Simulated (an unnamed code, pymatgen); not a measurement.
## Diffraction from AlCuSeO with the Al site 3 moved along a free direction

Space group I2_12_12_1 (no. 24), a = 5.4408 Å, b = 5.9414 Å, c = 10.1584 Å.

| site | atom | x | y | z |
| --- | --- | --- | --- | --- |
| 4a | Se | 0.1908 | 0 | 3/4 |
| 4c | Cu | 1/2 | 1/4 | 0.7044 |
| 4c | Al | 0 | 3/4 | 0.5819 |
| 4b | O | 3/4 | 0.1429 | 0 |

The structure is made up (other elements in a known structure type) and was relaxed with DFT (PBE) in that symmetry; it need not be stable.

Simulated with pymatgen: kinematic powder X-ray diffraction, neutral independent atoms without anomalous dispersion, Lorentz-polarisation factor of an unpolarised beam without monochromator; isotropic B of 1.12 Å² (Se), 1.32 Å² (Cu), 1.93 Å² (Al) and 1.98 Å² (O).

Radiation: Cu Kβ1 X-rays, λ = 1.39222 Å; lines of intensity 0.1 or more. Sites are counted in the order of the table. The series: the Al site 3 moved along a free direction, symmetry kept. The site goes to (0.0000, 0.7500, 0.5772); (0.0000, 0.7500, 0.5630) at the smallest and largest shift.

The cell is held, so positions stay and only intensities move (strongest line of each pattern = 100).

| 2θ (°) | hkl | shift (Å) = 0 | 0.048 | 0.0959 | 0.1918 |
| --- | --- | --- | --- | --- | --- |
| 15.60 | 011 | 6.1 | 6.4 | 6.7 | 7.3 |
| 15.76 | 002 | 84.7 | 83.2 | 81.9 | 79.7 |
| 16.69 | 101 | 7.1 | 7.7 | 8.2 | 9.5 |
| 19.98 | 110 | 34.8 | 35.1 | 35.5 | 36.3 |
| 25.55 | 112 | 100.0 | 100.0 | 100.0 | 100.0 |
| 27.10 | 020 | 0.8 | 0.8 | 0.8 | 0.8 |
| 27.37 | 013 | 16.7 | 18.1 | 19.6 | 22.7 |
| 28.03 | 103 | 6.5 | 6.5 | 6.5 | 6.2 |
| 29.65 | 200 | 0.6 | 0.6 | 0.7 | 0.7 |
| 31.50 | 022 | 3.9 | 4.2 | 4.5 | 5.1 |
| 31.82 | 004 | 15.5 | 16.5 | 17.5 | 19.9 |
| 32.00 | 121 | 34.2 | 35.1 | 36.1 | 38.1 |
| 33.67 | 211 | 12.6 | 12.7 | 12.8 | 13.0 |
| 37.86 | 114 | 17.0 | 16.9 | 16.8 | 17.0 |
| 39.38 | 123 | 26.1 | 26.2 | 26.3 | 26.2 |
| 40.60 | 220 | 26.2 | 26.4 | 26.7 | 27.3 |
| 40.79 | 213 | 10.7 | 11.2 | 11.8 | 13.1 |
| 42.27 | 024 | 3.8 | 3.5 | 3.2 | 2.6 |
| 42.46 | 015 | 6.1 | 5.8 | 5.5 | 4.7 |
| 42.91 | 105 | 1.1 | 1.3 | 1.5 | 1.9 |
| 43.81 | 222 | 20.5 | 20.2 | 19.9 | 19.5 |
| 43.93 | 130 | 6.9 | 6.9 | 7.0 | 7.2 |
| 44.05 | 204 | 2.9 | 2.6 | 2.4 | 1.9 |
| 45.90 | 301 | 12.1 | 12.3 | 12.6 | 13.2 |
| 46.95 | 132 | 10.6 | 10.5 | 10.5 | 10.4 |
| 47.32 | 310 | 0.5 | 0.5 | 0.5 | 0.5 |
| 48.06 | 033 | 1.4 | 1.6 | 1.7 | 2.1 |
| 48.55 | 006 | 2.2 | 2.1 | 2.1 | 1.9 |

Among lines that reach an intensity of 2 and stay in both lists, at shift (Å) = 0.1918 033 rises most in proportion (1.4 to 2.1) and 204 falls most (2.9 to 1.9). Each list is scaled to its own strongest line, so a change of that line moves all others; ratios of lines are what counts.

Measured cost of this study's runs, whether or not they are used above (AlCuSeO), all on 4 threads of Arm Neoverse V2, shared host:

| program | run | level | atoms | k-mesh | cutoff | runs | wall time |
| --- | --- | --- | --- | --- | --- | --- | --- |
| pymatgen | X-ray powder pattern | – | – | – | – | 4 | 1.2 s each |
| unnamed code | cell relaxation | PBE, spin-polarised | 8 | 8×8×8 | 420 eV | 1 | 15 min |

[A formula made up here can match a known compound.]
